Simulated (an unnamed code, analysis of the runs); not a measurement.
# From contact to tunnelling in a linear P chain, part 3 of 3

Wanted: the passage from contact to tunnelling in a linear P chain.

unnamed code; DFT PBE, plane waves, PAW; relaxation of a chain's period (the session's first sound run).

So far, conductance of the junction (G₀): step 4 (transmission between the leads, stretch of the bond -0.2 Å) 2.89; step 7 (stretch of the bond 0.7 Å) 1.66; step 8 (stretch of the bond 1.2 Å) 0.572; step 9 (stretch of the bond 1.8 Å) 0.128; step 11 (stretch of the bond 2.5 Å) 0.0215.

**12. Transmission, stretch of the bond 3.3 Å**

The bond is now opened by 3.3 Å, the other bonds kept.

The cell differs from the one that the last finished run ended in (c 33.999 → 34.799 Å).

input.yaml reads:

```yaml
crystal:
  lattice:
    - [7.5, 0.0, 0.0]
    - [0.0, 7.5, 0.0]
    - [0.0, 0.0, 34.7994033053]
  atoms:
    - { symbol: P, position: [0.5, 0.5, 0.0] }
    - { symbol: P, position: [0.5, 0.5, 0.060344719] }
    - { symbol: P, position: [0.5, 0.5, 0.120689438] }
    - { symbol: P, position: [0.5, 0.5, 0.181034158] }
    - { symbol: P, position: [0.5, 0.5, 0.241378877] }
    - { symbol: P, position: [0.5, 0.5, 0.301723596] }
    - { symbol: P, position: [0.5, 0.5, 0.362068315] }
    - { symbol: P, position: [0.5, 0.5, 0.517242246] }
    - { symbol: P, position: [0.5, 0.5, 0.577586966] }
    - { symbol: P, position: [0.5, 0.5, 0.637931685] }
    - { symbol: P, position: [0.5, 0.5, 0.698276404] }
    - { symbol: P, position: [0.5, 0.5, 0.758621123] }
    - { symbol: P, position: [0.5, 0.5, 0.818965842] }
    - { symbol: P, position: [0.5, 0.5, 0.879310562] }
    - { symbol: P, position: [0.5, 0.5, 0.939655281] }
kpoints:
  mp_grid: { grid: [1, 1, 4] }
scf:
  occupations: { method: fermi_dirac, width: 0.05 }
hamiltonian:
  xc: pbe
output:
  transmission:
    e_range: [-2, 2]
    de: 0.035
    kmesh: [1, 1]
    reduced_basis: true
    leads: [[14, 0]]
  dos: { projected: true, e_range: [-4, 3] }
  write_potential: true
  write_density: true
  volumetric_format: npy
```

Launch:

```
$ dft run input.yaml --threads 4 --pin off --max-ram 8192MiB --backend cpu --events-out ev --progress --plain --runs-dir out
```

Elapsed: 15 s, on 4 threads of Intel Xeon Gold 6455B (Sapphire Rapids), shared host; peak memory 2.4 GiB; 52 s of CPU time.

The conductance is 0.00284 G₀, with 3 channels a spin open in the lead. The conductance is 0.13 times that of the last run that gave one. The lead's Hamiltonian steps by 49.5 meV, which the program calls too much for a lead. The largest term of the program's error estimate is 12 %.

**13. Transmission, stretch of the bond 4.2 Å**

The bond is now opened by 4.2 Å, the other bonds kept.

The cell differs from the one that the last finished run ended in (c 34.799 → 35.699 Å).

input.yaml, the sections that differ from step 12:

```yaml
crystal:
  lattice:
    - [7.5, 0.0, 0.0]
    - [0.0, 7.5, 0.0]
    - [0.0, 0.0, 35.6994033053]
  atoms:
    - { symbol: P, position: [0.5, 0.5, 0.0] }
    - { symbol: P, position: [0.5, 0.5, 0.058823398] }
    - { symbol: P, position: [0.5, 0.5, 0.117646797] }
    - { symbol: P, position: [0.5, 0.5, 0.176470195] }
    - { symbol: P, position: [0.5, 0.5, 0.235293593] }
    - { symbol: P, position: [0.5, 0.5, 0.294116992] }
    - { symbol: P, position: [0.5, 0.5, 0.35294039] }
    - { symbol: P, position: [0.5, 0.5, 0.529412813] }
    - { symbol: P, position: [0.5, 0.5, 0.588236212] }
    - { symbol: P, position: [0.5, 0.5, 0.64705961] }
    - { symbol: P, position: [0.5, 0.5, 0.705883008] }
    - { symbol: P, position: [0.5, 0.5, 0.764706407] }
    - { symbol: P, position: [0.5, 0.5, 0.823529805] }
    - { symbol: P, position: [0.5, 0.5, 0.882353203] }
    - { symbol: P, position: [0.5, 0.5, 0.941176602] }
# kpoints, scf, hamiltonian, output: as in step 12
```

The job ended after 15 s (4 threads; peak memory 2.4 GiB).

The conductance is 2.9e-4 G₀, with 3 channels a spin open in the lead. The conductance is 0.10 times that of the last run that gave one. The lead's Hamiltonian steps by 49.5 meV, which the program calls too much for a lead. The largest term of the program's error estimate is 15 %.

**14. The series together**

Times are for 4 threads of Intel Xeon Gold 6455B (Sapphire Rapids), shared host. The series side by side:

```
no.  stretch of the bond (Å)  conductance at 300 K (G₀)  time  memory (GiB)
  1                     -0.2                      2.893  12 s           2.2
  2                      0.3                      2.721  12 s           2.2
  3                      0.7                      1.659  12 s           2.2
  4                      1.2                     0.5715  14 s           2.3
  5                      1.8                     0.1280  14 s           2.3
  6                      2.5                    0.02146  15 s           2.3
  7                      3.3                   0.002843  15 s           2.4
  8                      4.2                    2.94e-4  15 s           2.4
```

The runs together. Transmission against energy, zero at the Fermi level:

```
energy (eV)  -0.2   0.3    1.2     1.8      3.3      4.2
     -2.000  2.53  1.96  0.206  0.0401   5.6e-4   4.2e-5
     -1.790  2.58  2.07  0.230  0.0452   6.6e-4   5.2e-5
     -1.615  2.63  2.09  0.239  0.0483   7.5e-4   6.0e-5
     -1.405  2.71  2.18  0.252  0.0521   8.6e-4   7.2e-5
     -1.195  2.77  2.31  0.276  0.0576  0.00101   8.7e-5
     -0.985  2.80  2.41  0.309  0.0650  0.00119   1.1e-4
     -0.810  2.81  2.47  0.339  0.0720  0.00137   1.3e-4
     -0.600  2.84  2.54  0.377  0.0815  0.00163   1.5e-4
     -0.390  2.87  2.62  0.431  0.0941  0.00196   1.9e-4
     -0.215  2.88  2.68  0.493   0.108  0.00232   2.3e-4
     -0.005  2.89  2.72  0.571   0.128  0.00283   2.9e-4
      0.100  2.89  2.73  0.597   0.136  0.00309   3.2e-4
      0.205  2.89  2.72  0.608   0.141  0.00333   3.6e-4
      0.415  2.87  2.68  0.589   0.142  0.00373   4.2e-4
      0.590  2.85  2.64  0.560   0.140  0.00405   4.9e-4
      0.800  2.84  2.60  0.538   0.140  0.00452   5.7e-4
      1.010  2.83  2.60  0.539   0.145  0.00514   6.9e-4
      1.185  2.84  2.61  0.555   0.152  0.00579   8.1e-4
      1.395  2.84  2.62  0.581   0.163  0.00674   1.0e-3
      1.605  2.84  2.63  0.602   0.174  0.00788  0.00124
      1.815  2.83  2.61  0.608   0.183  0.00920  0.00154
```

**15. Fit**

This step: exponential fit of the tunnelling conductance (analysis of the runs above).

A straight line through the logarithm tests for exponential decay.

The conductance of the junction by stretch of one bond:

```
stretch of one bond (Å)  conductance of the junction (G₀)
                  1.800                             0.128
                  2.500                            0.0215
                  3.300                           0.00284
                  4.200                            2.9e-4
```

Least-squares line through the logarithm of the conductance of the junction (ln values against stretch of one bond). The fit:

```
 slope  intercept  r.m.s. residual  points
-2.531      2.493         0.005813       4
```

By hand, from the two widest gaps: β = ln(0.00284 / 2.9e-4) / 0.9 Å = 2.52 per Å. With G ∝ exp(−2κd), κ = 1.261 Å⁻¹, and a flat barrier of ħ²κ²/2m = 3.81 eV·Å² × κ² = 6.06 eV would give it.

**16. The same system on other settings**

This step: DFT PBE, plane waves, PAW; transmission of a junction in a chain; changed: output.transmission.temperature = 600.0, output.transmission.e_range = [-0.5, 0.5], output.transmission.de = 0.05 (unnamed code).

The atoms of the transmission run (1.2 Å) are kept and the input is varied, to see whether the result depends on it.

input.yaml reads:

```yaml
crystal:
  lattice:
    - [7.5, 0.0, 0.0]
    - [0.0, 7.5, 0.0]
    - [0.0, 0.0, 32.6994033053]
  atoms:
    - { symbol: P, position: [0.5, 0.5, 0.0] }
    - { symbol: P, position: [0.5, 0.5, 0.064220139] }
    - { symbol: P, position: [0.5, 0.5, 0.128440278] }
    - { symbol: P, position: [0.5, 0.5, 0.192660417] }
    - { symbol: P, position: [0.5, 0.5, 0.256880555] }
    - { symbol: P, position: [0.5, 0.5, 0.321100694] }
    - { symbol: P, position: [0.5, 0.5, 0.385320833] }
    - { symbol: P, position: [0.5, 0.5, 0.486238889] }
    - { symbol: P, position: [0.5, 0.5, 0.550459028] }
    - { symbol: P, position: [0.5, 0.5, 0.614679167] }
    - { symbol: P, position: [0.5, 0.5, 0.678899306] }
    - { symbol: P, position: [0.5, 0.5, 0.743119445] }
    - { symbol: P, position: [0.5, 0.5, 0.807339583] }
    - { symbol: P, position: [0.5, 0.5, 0.871559722] }
    - { symbol: P, position: [0.5, 0.5, 0.935779861] }
kpoints:
  mp_grid: { grid: [1, 1, 4] }
scf:
  occupations: { method: fermi_dirac, width: 0.05 }
hamiltonian:
  xc: pbe
output:
  transmission:
    e_range: [-0.5, 0.5]
    de: 0.05
    kmesh: [1, 1]
    reduced_basis: true
    leads: [[14, 0]]
    temperature: 600.0
  dos: { projected: true, e_range: [-4, 3] }
  write_potential: true
  write_density: true
  volumetric_format: npy
```

Elapsed: 8.8 s, on 4 threads; peak memory 2.3 GiB.

Numbers from this step:

```yaml
energy_at_zero_smearing: -11317.0735 eV
transmission_at_the_energy_nearest_the_fermi_level_one_spin: 0.5726
step_of_the_lead_s_hamiltonian: 55.2 meV
conductance_of_the_junction: 0.5683 G₀
```

The transmission, one spin by energy, zero at the Fermi level:

```
energy (eV)  transmission, one spin
     -0.500                   0.400
     -0.450                   0.413
     -0.400                   0.427
     -0.350                   0.443
     -0.300                   0.461
     -0.250                   0.479
     -0.200                   0.498
     -0.150                   0.518
     -0.100                   0.538
     -0.050                   0.556
      0.000                   0.573
      0.050                   0.587
      0.100                   0.597
      0.150                   0.605
      0.200                   0.608
      0.250                   0.608
      0.300                   0.605
      0.350                   0.599
      0.400                   0.592
      0.450                   0.584
      0.500                   0.575
```

It took 8.8 s against 14 s for the run it varies, and the conductance is 0.568 G₀ against 0.572 G₀.

The two runs compared:

```
                                                    quantity  this run  the run it varies  difference
transmission at the energy nearest the Fermi level, one spin   0.57263            0.57107     0.00155
         conductance of the lead as this run defines it (G₀)    2.9998             3.0000     -2.2e-4
                            conductance of the junction (G₀)   0.56827            0.57150    -0.00323
```

**17. Summary of results**

| Item | Value |
| --- | --- |
| conductance, bond stretched by -0.2 Å | 2.89 G₀ |
| conductance, bond stretched by 0.3 Å | 2.72 G₀ |
| conductance, bond stretched by 0.7 Å | 1.66 G₀ |
| conductance, bond stretched by 1.2 Å | 0.572 G₀ |
| conductance, bond stretched by 1.8 Å | 0.128 G₀ |
| conductance, bond stretched by 2.5 Å | 0.0215 G₀ |
| conductance, bond stretched by 3.3 Å | 0.00284 G₀ |
| conductance, bond stretched by 4.2 Å | 2.9e-4 G₀ |
| mean slope of −ln G over the 4 widest gaps | 2.53 per Å, one decade in 0.91 Å |

What this shows: The conductance falls from 2.89 G₀ to 2.9e-4 G₀ as the bond goes from -0.2 to 4.2 Å of stretch. If the last points tunnel through a flat barrier, the slope of 2.53 per Å, fitted over the 4 widest gaps, answers to an apparent barrier of 6.1 eV; this is no work function, since the chain's confinement and orbital character enter. The other bonds were kept at the relaxed length, so the jump to contact of a real chain is absent. Transport is coherent and elastic here: the atoms are frozen, so scattering by vibrations plays no part. In 8 runs the program finds the step of the lead's Hamiltonian too large, so longer leads may change the transmission. One term of the program's error estimate for a conductance, of a junction or of the perfect wire, reaches 15 % in this session. A cell with an odd number of electrons ran without spin; a level of the scatterer near the Fermi level could split if spin were allowed. The lead's cell of one atom keeps the chain straight and evenly spaced; a zigzag or dimerised form may lie lower.

[Logs are printed without paths, hosts, clocks, repeated set-up lines and the standing remarks that a program may print on its own settings, such as how far it seeks lower states.]

[Hosts, paths, dates, database ids (printed as entryN), source tags and the programs' standing remarks are cut or masked in the printed files.]
